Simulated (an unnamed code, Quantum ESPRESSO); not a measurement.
# Thickness dependence of honeycomb AlAs, part 7 of 8

What does each added layer of honeycomb AlAs bring in screening, and what does it do to the gap?

Quantum ESPRESSO 7.5; plane-wave DFT, PBE, GBRV ultrasoft pseudopotentials; geometry by the unnamed code with PAW datasets.

So far. Step 13 (Potential by pp.x, 2 layers): The slope in the vacuum is 0.100 eV/Å for an applied 0.10 V/Å, as it should be. Step 14 (Bands along a path, 2 layers: no field): Along this path the valence top lies at Γ and the conduction bottom at M.

### 19. SCF with pw.x, 3 layers: field 0.1 V/Å

The input, n3.f1.in:

```
&control
  prefix = 'n3.f1'
  outdir = './out'
  pseudo_dir = './pseudo'
  calculation = 'scf'
  tprnfor = .true.
  tefield = .true.
  dipfield = .true.
/
&system
  ibrav = 0
  nat = 6
  ntyp = 2
  ecutwfc = 40
  ecutrho = 200
  occupations = 'smearing'
  smearing = 'fd'
  degauss = 0.004
  edir = 3
  emaxpos = 0.97
  eopreg = 0.04
  eamp = 0.00194469
  nbnd = 16
/
&electrons
  conv_thr = 1e-09
  mixing_beta = 0.4
  electron_maxstep = 120
  mixing_mode = 'plain'
  startingpot = 'file'
/
ATOMIC_SPECIES
  As  74.9216  as_pbe_v1.uspp.F.UPF
  Al  26.9815  al_pbe_v1.uspp.F.UPF
CELL_PARAMETERS angstrom
  4.01152721086578 -0.00000000000000 -0.00000000000000
  -2.00576360543289 3.47408447258230 0.00000000000000
  -0.00000000000000 -0.00000000000000 25.10000000000000
ATOMIC_POSITIONS crystal
  As  0.666666666667 0.333333333333 0.360484995784
  Al  0.333333333333 0.666666666667 0.384007259949
  As  0.333333333333 0.666666666667 0.494149490941
  Al  0.666666666667 0.333333333333 0.527576715446
  As  0.666666666667 0.333333333333 0.633308729242
  Al  0.333333333333 0.666666666667 0.600472808638
K_POINTS automatic
  6 6 1 0 0 0
```

Started as:

```
$ cp -r out/n3.f0.save out/n3.f1.save
$ OMP_NUM_THREADS=1 mpirun -n 2 pw.x -nk 2 -in n3.f1.in > n3.f1.out
```

The log of the run:

```text
[banner, memory and clock lines left out]
Program PWSCF v.7.5 starts
[...]
number of electrons       =        24.00
     number of Kohn-Sham states=           16
     kinetic-energy cutoff     =      40.0000  Ry
     charge density cutoff     =     200.0000  Ry
[...]
number of k points=    20  Fermi-Dirac smearing, width (Ry)=  0.0040
[...]
Dense  grid:   112665 G-vectors     FFT dimensions: (  36,  36, 216)
[...]
The initial density is read from file :
[...]
negative rho (up, down):  4.199E-04 0.000E+00
[...]
Starting wfcs are   24 randomized atomic wfcs
[...]
negative rho (up, down):  4.201E-04 0.000E+00
[...]
estimated scf accuracy    <       0.04690425 Ry
[...]
negative rho (up, down):  4.201E-04 0.000E+00
[...]
estimated scf accuracy    <       6.66077895 Ry
[...]
negative rho (up, down):  4.170E-04 0.000E+00
[...]
estimated scf accuracy    <       0.01109590 Ry
[...]
negative rho (up, down):  4.163E-04 0.000E+00
[...]
estimated scf accuracy    <       0.00895648 Ry
[...]
negative rho (up, down):  4.163E-04 0.000E+00
[...]
estimated scf accuracy    <       0.00477614 Ry
[...]
negative rho (up, down):  4.170E-04 0.000E+00
[...]
estimated scf accuracy    <       0.00259695 Ry
[...]
negative rho (up, down):  4.185E-04 0.000E+00
[...]
estimated scf accuracy    <       0.00124215 Ry
[...]
negative rho (up, down):  4.191E-04 0.000E+00
[...]
estimated scf accuracy    <       0.00012251 Ry
[...]
negative rho (up, down):  4.201E-04 0.000E+00
[...]
estimated scf accuracy    <       0.00001271 Ry
[...]
negative rho (up, down):  4.200E-04 0.000E+00
[...]
estimated scf accuracy    <       0.00000619 Ry
[...]
negative rho (up, down):  4.204E-04 0.000E+00
[...]
estimated scf accuracy    <       0.00000411 Ry
[...]
negative rho (up, down):  4.204E-04 0.000E+00
[...]
estimated scf accuracy    <       0.00000040 Ry
[...]
negative rho (up, down):  4.204E-04 0.000E+00
[...]
estimated scf accuracy    <       0.00000002 Ry
[...]
negative rho (up, down):  4.204E-04 0.000E+00
[...]
estimated scf accuracy    <          7.9E-09 Ry
[...]
negative rho (up, down):  4.205E-04 0.000E+00
[...]
estimated scf accuracy    <       0.00000002 Ry
[...]
negative rho (up, down):  4.205E-04 0.000E+00
[...]
estimated scf accuracy    <          1.1E-09 Ry
[...]
negative rho (up, down):  4.205E-04 0.000E+00
[...]
Computed dipole along edir(3) :
        Dipole                0.3666 Ry au,          0.9319 Debye
        Dipole field          0.0020 Ry au,
        E field amplitude [Ha a.u.]:  1.9447E-03
        Potential amp.       -0.0006 Ry
        Total length         45.5348 bohr
[...]
the Fermi energy is    -0.9000 ev
!    total energy              =    -141.04414072 Ry
     estimated scf accuracy    <          1.3E-10 Ry
     smearing contrib. (-TS)   =      -0.00044295 Ry
     internal energy E=F+TS    =    -141.04369777 Ry
[...]
one-electron contribution =    -445.74375217 Ry
     hartree contribution      =     228.12690797 Ry
     xc contribution           =    -107.56759473 Ry
     ewald contribution        =     184.14145157 Ry
     electric field correction =      -0.00071040 Ry
     convergence has been achieved in  17 iterations
     negative rho (up, down):  4.205E-04 0.000E+00
[...]
Total force =     0.008739     Total SCF correction =     0.000025
[...]
```

Read from the output:

* free energy: -1919.0033 eV
* energy at zero smearing: -1919.0003 eV
* Fermi energy: -0.9 eV
* dipole along the normal: 0.1940 e·Å
* valence top, on the run's zero: -1.005 eV
* conduction bottom, on the run's zero: -0.7855 eV
* gap by band count: 0.2193 eV

### 20. Electrostatic potential, 3 layers

The input, n3.f1.pot.in:

```
&inputpp
  prefix = 'n3.f1'
  outdir = './out'
  filplot = 'n3.f1.pot.dat'
  plot_num = 11
/
```

Started as:

```
$ OMP_NUM_THREADS=1 mpirun -n 2 pp.x -in n3.f1.pot.in > n3.f1.pot.out
```

Numbers from this step:

* slope of the potential above: 0.1000 eV/Å
* upper vacuum line continued to the top atoms, over the valence top: 4.159 eV
* slope of the potential below: 0.09994 eV/Å
* lower vacuum line continued to the bottom atoms, over the valence top: 5.994 eV

The slope in the vacuum is 0.100 eV/Å for an applied 0.10 V/Å, as it should be.

### 21. Bands along a path, 3 layers: no field

n3.f0.bands.in, as its differences from the input of step 19:

```diff
@@ -1,7 +1,6 @@
 &control
-  prefix = 'n3.f1'
+  prefix = 'n3.f0.bands'
   outdir = './out'
   pseudo_dir = './pseudo'
-  calculation = 'scf'
-  tprnfor = .true.
+  calculation = 'bands'
   tefield = .true.
@@ -21,3 +20,3 @@
   eopreg = 0.04
-  eamp = 0.00194469
+  eamp = 0.0
   nbnd = 16
@@ -25,7 +24,6 @@
 &electrons
-  conv_thr = 1e-09
+  conv_thr = 1e-07
   mixing_beta = 0.4
   electron_maxstep = 120
-  mixing_mode = 'plain'
-  startingpot = 'file'
+  mixing_mode = 'local-TF'
 /
@@ -45,3 +43,7 @@
   Al  0.333333333333 0.666666666667 0.600472808638
-K_POINTS automatic
-  6 6 1 0 0 0
+K_POINTS crystal_b
+4
+  0.0000000000 0.0000000000 0.0000000000 12
+  0.5000000000 0.0000000000 0.0000000000 12
+  0.3333333333 0.3333333333 0.0000000000 12
+  0.0000000000 0.0000000000 0.0000000000 1
```

Started as:

```
$ cp -r out/n3.f0.save out/n3.f0.bands.save
$ cp out/n3.f0.xml out/n3.f0.bands.xml
$ OMP_NUM_THREADS=1 mpirun -n 2 pw.x -nk 2 -in n3.f0.bands.in > n3.f0.bands.out
```

The log of the run:

```text
[banner, memory and clock lines left out]
Program PWSCF v.7.5 starts

          URL

     Presently no symmetry can be used with electric field

     Atomic positions and unit cell read from directory:
     ./out/n3.f0.bands.save/

     G-vector sticks info

     bravais-lattice index     =            0
     lattice parameter (alat)  =       7.5807  a.u.
     unit-cell volume          =    2360.5893 (a.u.)^3
     number of atoms/cell      =            6
     number of atomic types    =            2
     number of electrons       =        24.00
     number of Kohn-Sham states=           16
     kinetic-energy cutoff     =      40.0000  Ry
     charge density cutoff     =     200.0000  Ry
     Exchange-correlation= SLA  PW   PBE  PBE
                           (   1   4   3   4   0   0   0)

     celldm(1)=   7.580688  celldm(2)=   0.000000  celldm(3)=   0.000000
     celldm(4)=   0.000000  celldm(5)=   0.000000  celldm(6)=   0.000000

     crystal axes: (cart. coord. in units of alat)
               a(1) = (   1.000000  -0.000000  -0.000000 )
               a(2) = (  -0.500000   0.866025   0.000000 )
               a(3) = (  -0.000000  -0.000000   6.256969 )

     reciprocal axes: (cart. coord. in units 2 pi/alat)
               b(1) = (  1.000000  0.577350  0.000000 )
               b(2) = (  0.000000  1.154701  0.000000 )
               b(3) = (  0.000000  0.000000  0.159822 )

     PseudoPot. # 1 for As read from file:
     ./pseudo/as_pbe_v1.uspp.F.UPF
     Pseudo is Ultrasoft + core correction, Zval =  5.0
     Generated by new atomic code, or converted to UPF format
     Using radial grid of  875 points,  6 beta functions with:
                l(1) =   0
                l(2) =   0
                l(3) =   1
                l(4) =   1
                l(5) =   2
                l(6) =   2
     Q(r) pseudized with  8 coefficients,  rinner =    1.300   1.300   1.300
                                                       1.300   1.300

     PseudoPot. # 2 for Al read from file:
     ./pseudo/al_pbe_v1.uspp.F.UPF
     Pseudo is Ultrasoft + core correction, Zval =  3.0
     Generated by new atomic code, or converted to UPF format
     Using radial grid of  893 points,  3 beta functions with:
                l(1) =   0
                l(2) =   1
                l(3) =   2
     Q(r) pseudized with  8 coefficients,  rinner =    0.900   0.900   0.900
                                                       0.900   0.900

     atomic species   valence    mass     pseudopotential
     As                5.00    74.92160     As( 1.00)
     Al                3.00    26.98150     Al( 1.00)

     No symmetry found

   Cartesian axes

     site n.     atom                  positions (alat units)
         1        As     tau(   1) = (   0.5000000   0.2886751   2.2555433  )
         2        Al     tau(   2) = (  -0.0000000   0.5773503   2.4027214  )
         3        As     tau(   3) = (  -0.0000000   0.5773503   3.0918779  )
         4        Al     tau(   4) = (   0.5000000   0.2886751   3.3010310  )
         5        As     tau(   5) = (   0.5000000   0.2886751   3.9625929  )
         6        Al     tau(   6) = (  -0.0000000   0.5773503   3.7571395  )

     number of k points=    37  Fermi-Dirac smearing, width (Ry)=  0.0040
                       cart. coord. in units 2pi/alat
        k(    1) = (   0.0000000   0.0000000   0.0000000), wk =   0.0540541
        k(    2) = (   0.0416667   0.0240563   0.0000000), wk =   0.0540541
        k(    3) = (   0.0833333   0.0481125   0.0000000), wk =   0.0540541
        k(    4) = (   0.1250000   0.0721688   0.0000000), wk =   0.0540541
        k(    5) = (   0.1666667   0.0962250   0.0000000), wk =   0.0540541
        k(    6) = (   0.2083333   0.1202813   0.0000000), wk =   0.0540541
        k(    7) = (   0.2500000   0.1443376   0.0000000), wk =   0.0540541
        k(    8) = (   0.2916667   0.1683938   0.0000000), wk =   0.0540541
        k(    9) = (   0.3333333   0.1924501   0.0000000), wk =   0.0540541
        k(   10) = (   0.3750000   0.2165064   0.0000000), wk =   0.0540541
        k(   11) = (   0.4166667   0.2405626   0.0000000), wk =   0.0540541
        k(   12) = (   0.4583333   0.2646189   0.0000000), wk =   0.0540541
        k(   13) = (   0.5000000   0.2886751   0.0000000), wk =   0.0540541
        k(   14) = (   0.4861111   0.3127314   0.0000000), wk =   0.0540541
        k(   15) = (   0.4722222   0.3367877   0.0000000), wk =   0.0540541
        k(   16) = (   0.4583333   0.3608439   0.0000000), wk =   0.0540541
        k(   17) = (   0.4444444   0.3849002   0.0000000), wk =   0.0540541
        k(   18) = (   0.4305556   0.4089564   0.0000000), wk =   0.0540541
        k(   19) = (   0.4166667   0.4330127   0.0000000), wk =   0.0540541
        k(   20) = (   0.4027778   0.4570690   0.0000000), wk =   0.0540541
        k(   21) = (   0.3888889   0.4811252   0.0000000), wk =   0.0540541
        k(   22) = (   0.3750000   0.5051815   0.0000000), wk =   0.0540541
        k(   23) = (   0.3611111   0.5292377   0.0000000), wk =   0.0540541
        k(   24) = (   0.3472222   0.5532940   0.0000000), wk =   0.0540541
        k(   25) = (   0.3333333   0.5773503   0.0000000), wk =   0.0540541
        k(   26) = (   0.3055556   0.5292377   0.0000000), wk =   0.0540541
        k(   27) = (   0.2777778   0.4811252   0.0000000), wk =   0.0540541
        k(   28) = (   0.2500000   0.4330127   0.0000000), wk =   0.0540541
        k(   29) = (   0.2222222   0.3849002   0.0000000), wk =   0.0540541
        k(   30) = (   0.1944444   0.3367877   0.0000000), wk =   0.0540541
        k(   31) = (   0.1666667   0.2886751   0.0000000), wk =   0.0540541
        k(   32) = (   0.1388889   0.2405626   0.0000000), wk =   0.0540541
        k(   33) = (   0.1111111   0.1924501   0.0000000), wk =   0.0540541
        k(   34) = (   0.0833333   0.1443376   0.0000000), wk =   0.0540541
        k(   35) = (   0.0555556   0.0962250   0.0000000), wk =   0.0540541
        k(   36) = (   0.0277778   0.0481125   0.0000000), wk =   0.0540541
        k(   37) = (   0.0000000   0.0000000   0.0000000), wk =   0.0540541

     Dense  grid:   112665 G-vectors     FFT dimensions: (  36,  36, 216)

     Smooth grid:    80735 G-vectors     FFT dimensions: (  32,  32, 192)

     The potential is recalculated from file :
     ./out/n3.f0.bands.save/charge-density

     negative rho (up, down):  4.199E-04 0.000E+00

     Adding external electric field

     Computed dipole along edir(3) :
        Dipole                0.2325 Ry au,          0.5910 Debye
        Dipole field          0.0012 Ry au,

        Potential amp.       -0.1127 Ry
        Total length         45.5348 bohr

     Starting wfcs are   24 randomized atomic wfcs

     Band Structure Calculation
     Davidson diagonalization with overlap

     ethr =  4.17E-10,  avg # of iterations = 54.3

     End of band structure calculation

          k = 0.0000 0.0000 0.0000 ( 10145 PWs)   bands (ev):

   -13.9757 -12.8318 -11.6473  -6.9268  -3.9484  -3.1230  -3.1230  -2.1660
    -2.1660  -1.7753  -1.1379  -1.1379  -0.7963   0.6968   1.1489   1.9365

          k = 0.0417 0.0241 0.0000 ( 10143 PWs)   bands (ev):

   -13.9603 -12.8197 -11.6331  -6.9161  -3.9546  -3.3055  -3.1575  -2.3306
    -2.1851  -1.7356  -1.2980  -1.1648  -0.6231   0.8370   1.2513   1.8876

          k = 0.0833 0.0481 0.0000 ( 10111 PWs)   bands (ev):

   -13.9144 -12.7837 -11.5909  -6.8851  -4.0301  -3.6695  -3.2533  -2.7074
    -2.2419  -1.7059  -1.6568  -1.2411  -0.2414   1.1572   1.4473   1.8009

          k = 0.1250 0.0722 0.0000 ( 10115 PWs)   bands (ev):

   -13.8387 -12.7253 -11.5217  -6.8377  -4.4186  -3.8257  -3.3925  -3.1654
    -2.3323  -2.1487  -1.6350  -1.3553   0.1086   1.4186   1.5739   1.8402

          k = 0.1667 0.0962 0.0000 ( 10111 PWs)   bands (ev):

   -13.7349 -12.6472 -11.4276  -6.7815  -4.9604  -3.9172  -3.6079  -3.5550
    -2.5935  -2.4476  -1.5984  -1.4930   0.2262   1.4202   1.6341   2.0659

          k = 0.2083 0.1203 0.0000 ( 10115 PWs)   bands (ev):

   -13.6053 -12.5535 -11.3115  -6.7303  -5.5066  -4.2104  -3.9067  -3.7241
    -2.9199  -2.5763  -1.6403  -1.5705   0.1258   1.2487   1.6460   2.2415

          k = 0.2500 0.1443 0.0000 ( 10113 PWs)   bands (ev):

   -13.4534 -12.4502 -11.1779  -6.7086  -6.0202  -4.5928  -4.1984  -3.8874
    -3.0685  -2.7073  -1.7858  -1.5549  -0.0612   1.0567   1.5769   2.1365

          k = 0.2917 0.1684 0.0000 ( 10093 PWs)   bands (ev):

   -13.2842 -12.3452 -11.0332  -6.7592  -6.4687  -4.9338  -4.5073  -4.0361
    -3.1103  -2.8312  -1.9204  -1.5493  -0.2611   0.9015   1.4346   1.9586

          k = 0.3333 0.1925 0.0000 ( 10075 PWs)   bands (ev):

   -13.1052 -12.2489 -10.8860  -6.9774  -6.7595  -5.2464  -4.7108  -4.1640
    -3.1367  -2.9407  -2.0377  -1.5405  -0.4418   0.7916   1.2483   1.8051

          k = 0.3750 0.2165 0.0000 ( 10051 PWs)   bands (ev):

   -12.9271 -12.1727 -10.7477  -7.2795  -6.9437  -5.5448  -4.7616  -4.2669
    -3.1941  -3.0305  -2.1330  -1.5117  -0.5871   0.7015   1.0681   1.7007

          k = 0.4167 0.2406 0.0000 ( 10080 PWs)   bands (ev):

   -12.7662 -12.1257 -10.6322  -7.5161  -7.1104  -5.7946  -4.7136  -4.3422
    -3.2858  -3.0969  -2.2030  -1.4611  -0.6883   0.5915   0.9500   1.6471

          k = 0.4583 0.2646 0.0000 ( 10086 PWs)   bands (ev):

   -12.6469 -12.1081 -10.5546  -7.6612  -7.2302  -5.9600  -4.6400  -4.3881
    -3.3780  -3.1377  -2.2459  -1.4105  -0.7438   0.4802   0.8996   1.6309

          k = 0.5000 0.2887 0.0000 ( 10086 PWs)   bands (ev):

   -12.6012 -12.1061 -10.5271  -7.7098  -7.2737  -6.0178  -4.6054  -4.4035
    -3.4183  -3.1514  -2.2603  -1.3893  -0.7603   0.4331   0.8865   1.6295

          k = 0.4861 0.3127 0.0000 ( 10092 PWs)   bands (ev):

   -12.5975 -12.1051 -10.5246  -7.7049  -7.2718  -6.0152  -4.6015  -4.4477
    -3.4174  -3.1841  -2.3004  -1.3786  -0.7026   0.4386   0.9243   1.6479

          k = 0.4722 0.3368 0.0000 ( 10094 PWs)   bands (ev):

   -12.5867 -12.1024 -10.5172  -7.6903  -7.2662  -6.0073  -4.5918  -4.5691
    -3.4165  -3.2762  -2.4117  -1.3514  -0.5365   0.4529   1.0241   1.7105

          k = 0.4583 0.3608 0.0000 ( 10078 PWs)   bands (ev):

   -12.5688 -12.0981 -10.5050  -7.6664  -7.2575  -5.9949  -4.7509  -4.5713
    -3.4234  -3.4076  -2.5737  -1.3156  -0.2810   0.4718   1.1481   1.8394

          k = 0.4444 0.3849 0.0000 ( 10074 PWs)   bands (ev):

   -12.5444 -12.0931 -10.4888  -7.6337  -7.2465  -5.9789  -4.9629  -4.5487
    -3.5748  -3.4248  -2.7647  -1.2759   0.0376   0.4931   1.2551   2.0524

          k = 0.4306 0.4090 0.0000 ( 10072 PWs)   bands (ev):

   -12.5140 -12.0880 -10.4692  -7.5931  -7.2343  -5.9609  -5.1880  -4.5257
    -3.7405  -3.4401  -2.9658  -1.2338   0.3721   0.5323   1.3354   2.1521

          k = 0.4167 0.4330 0.0000 ( 10058 PWs)   bands (ev):

   -12.4783 -12.0838 -10.4471  -7.5461  -7.2224  -5.9435  -5.4109  -4.5112
    -3.8885  -3.4673  -3.1600  -1.1901   0.4944   0.7635   1.4258   2.0369

          k = 0.4028 0.4571 0.0000 ( 10052 PWs)   bands (ev):

   -12.4384 -12.0819 -10.4238  -7.4947  -7.2123  -5.9312  -5.6174  -4.5202
    -3.9931  -3.5168  -3.3267  -1.1458   0.5115   0.9609   1.6212   1.9776

          k = 0.3889 0.4811 0.0000 ( 10052 PWs)   bands (ev):

   -12.3956 -12.0834 -10.4006  -7.4425  -7.2051  -5.9406  -5.7837  -4.5641
    -4.0345  -3.6063  -3.4403  -1.1027   0.5196   0.9867   1.8139   2.1382

          k = 0.3750 0.5052 0.0000 ( 10062 PWs)   bands (ev):

   -12.3520 -12.0893 -10.3793  -7.3942  -7.2012  -6.0218  -5.8528  -4.6304
    -4.0199  -3.7155  -3.5135  -1.0631   0.5244   0.9377   1.8459   2.5750

          k = 0.3611 0.5292 0.0000 ( 10040 PWs)   bands (ev):

   -12.3106 -12.0998 -10.3617  -7.3564  -7.1993  -6.1272  -5.8645  -4.6935
    -3.9728  -3.8057  -3.5780  -1.0302   0.5272   0.8755   1.8622   3.0733

          k = 0.3472 0.5533 0.0000 ( 10050 PWs)   bands (ev):

   -12.2769 -12.1126 -10.3498  -7.3349  -7.1979  -6.1978  -5.8691  -4.7363
    -3.9171  -3.8602  -3.6389  -1.0077   0.5285   0.8280   1.8758   3.5393

          k = 0.3333 0.5774 0.0000 ( 10074 PWs)   bands (ev):

   -12.2623 -12.1195 -10.3454  -7.3292  -7.1971  -6.2215  -5.8714  -4.7511
    -3.8963  -3.8669  -3.6717  -0.9995   0.5283   0.8105   1.8816   3.6242

          k = 0.3056 0.5292 0.0000 ( 10024 PWs)   bands (ev):

   -12.3238 -12.0938 -10.3660  -7.3332  -7.1959  -6.1425  -5.8478  -4.6927
    -4.0012  -3.8180  -3.5506  -1.0362   0.5440   0.8768   1.8516   3.5332

          k = 0.2778 0.4811 0.0000 ( 10068 PWs)   bands (ev):

   -12.4655 -12.0680 -10.4329  -7.3046  -7.1631  -5.9736  -5.7281  -4.5322
    -4.1983  -3.6429  -3.3557  -1.1395   0.6262   1.0402   1.7649   3.1324

          k = 0.2500 0.4330 0.0000 ( 10078 PWs)   bands (ev):

   -12.6515 -12.0806 -10.5456  -7.2022  -7.0693  -5.7822  -5.4758  -4.4021
    -4.2715  -3.3961  -3.1671  -1.2734   0.7819   1.2350   1.6670   2.6885

          k = 0.2222 0.3849 0.0000 ( 10054 PWs)   bands (ev):

   -12.8623 -12.1378 -10.6945  -7.0069  -6.9226  -5.5507  -5.1444  -4.5031
    -3.9879  -3.1460  -2.9796  -1.3908   0.9766   1.3462   1.6542   2.2824

          k = 0.1944 0.3368 0.0000 ( 10078 PWs)   bands (ev):

   -13.0812 -12.2320 -10.8647  -6.8025  -6.6785  -5.2775  -4.7833  -4.4720
    -3.6661  -3.0306  -2.6929  -1.4640   1.1490   1.3516   1.6784   1.9638

          k = 0.1667 0.2887 0.0000 ( 10093 PWs)   bands (ev):

   -13.2938 -12.3489 -11.0405  -6.7098  -6.2785  -4.9663  -4.4232  -4.2604
    -3.3432  -2.9907  -2.3567  -1.5006   1.2078   1.3596   1.5633   1.8677

          k = 0.1389 0.2406 0.0000 ( 10111 PWs)   bands (ev):

   -13.4886 -12.4729 -11.2084  -6.7003  -5.7876  -4.5903  -4.0883  -3.9390
    -3.0684  -2.8863  -2.0254  -1.5276   1.0473   1.3671   1.5488   1.9210

          k = 0.1111 0.1925 0.0000 ( 10131 PWs)   bands (ev):

   -13.6574 -12.5905 -11.3578  -6.7463  -5.2284  -4.1583  -3.8496  -3.5972
    -2.7930  -2.6533  -1.7279  -1.5597   0.7510   1.4013   1.6264   2.0012

          k = 0.0833 0.1443 0.0000 ( 10127 PWs)   bands (ev):

   -13.7939 -12.6912 -11.4809  -6.8118  -4.6321  -3.8623  -3.6131  -3.2432
    -2.4620  -2.3256  -1.6167  -1.4659   0.3713   1.4745   1.6055   1.8749

          k = 0.0556 0.0962 0.0000 ( 10117 PWs)   bands (ev):

   -13.8941 -12.7679 -11.5723  -6.8720  -4.1060  -3.7421  -3.3253  -2.8120
    -2.2888  -1.8173  -1.6613  -1.2853  -0.0988   1.2727   1.5065   1.7466

          k = 0.0278 0.0481 0.0000 ( 10151 PWs)   bands (ev):

   -13.9552 -12.8156 -11.6284  -6.9126  -3.9579  -3.3573  -3.1707  -2.3764
    -2.1940  -1.7267  -1.3457  -1.1746  -0.5713   0.8799   1.2805   1.8710

          k = 0.0000 0.0000 0.0000 ( 10145 PWs)   bands (ev):

   -13.9757 -12.8318 -11.6473  -6.9268  -3.9484  -3.1230  -3.1230  -2.1660
    -2.1660  -1.7753  -1.1379  -1.1379  -0.7963   0.6968   1.1489   1.9365

     XML data file, pseudopotentials, collected wavefunctions

```

Read from the output:

* dipole along the normal: 0.1230 e·Å
* valence top, on the run's zero: -0.9995 eV
* conduction bottom, on the run's zero: -0.7963 eV
* gap by band count: 0.2032 eV

[end of part 7 of 8]

[Logs are printed without paths, hosts, clocks, repeated set-up lines and the standing remarks that a program may print on its own settings, such as how far it seeks lower states.]

[Hosts, paths, dates, database ids (printed as entryN), source tags and the programs' standing remarks are cut or masked in the printed files.]

[Maps of the electrostatic potential energy from the unnamed code leave out the sawtooth potential of an applied field or a dipole correction, so their vacuum need not be flat; planar profiles and work functions include it.]
